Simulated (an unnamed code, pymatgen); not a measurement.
**Powder pattern of CaAl2Pb2**

Space group P-3m1 (no. 164), a = 4.6006 Å, c = 7.6706 Å.

| site | atom | x | y | z |
| --- | --- | --- | --- | --- |
| 2d | Pb | 2/3 | 1/3 | 0.7564 |
| 1a | Ca | 0 | 0 | 0 |
| 2d | Al | 2/3 | 1/3 | 0.3790 |

A made-up structure: cell and coordinates come from a PBE relaxation of a made-up starting structure.

Predict the lines for neutrons of λ = 2.52 Å, 5° to 90° (lines of intensity 0.5 or more), with isotropic B of 0.89 Å² (Pb), 1.35 Å² (Ca) and 1.83 Å² (Al).

```tsv
2θ (°)	d (Å)	I	hkl
36.872	3.9842	20.6	100
38.359	3.8353	18.2	002
41.754	3.5357	96.2	011
54.260	2.7631	74.8	012
59.049	2.5569	2.0	003
66.427	2.3003	100.0	110
71.682	2.1519	85.7	103
78.469	1.9921	5.7	200
79.394	1.9727	33.1	112
81.609	1.9281	32.7	201
82.152	1.9176	7.7	004
```

The strongest lines are 110 at 66.43°, 011 at 41.75° and 103 at 71.68°. These are simulated lines (pymatgen; kinematic powder neutron diffraction, constant wavelength, bound coherent scattering lengths of natural elements, Lorentz factor 1/(sin² θ cos θ), nuclear scattering alone). In this Laue class inequivalent planes fall at the same angle; a line is named by one strong member, which may differ between radiations.

Measured cost of the runs behind these results (CaAl2Pb2), all on 4 threads of Arm Neoverse V2, shared host:

| program | run | level | atoms | k-mesh | cutoff | wall time |
| --- | --- | --- | --- | --- | --- | --- |
| pymatgen | neutron powder pattern | – | – | – | – | 1.2 s |
| unnamed code | cell relaxation | PBE | 5 | 7×7×4 | 420 eV | 10 s |

[Logs are printed without paths, hosts, clocks, repeated set-up lines and the standing remarks that a program may print on its own settings, such as how far it seeks lower states.]

[A formula made up here can match a known compound.]
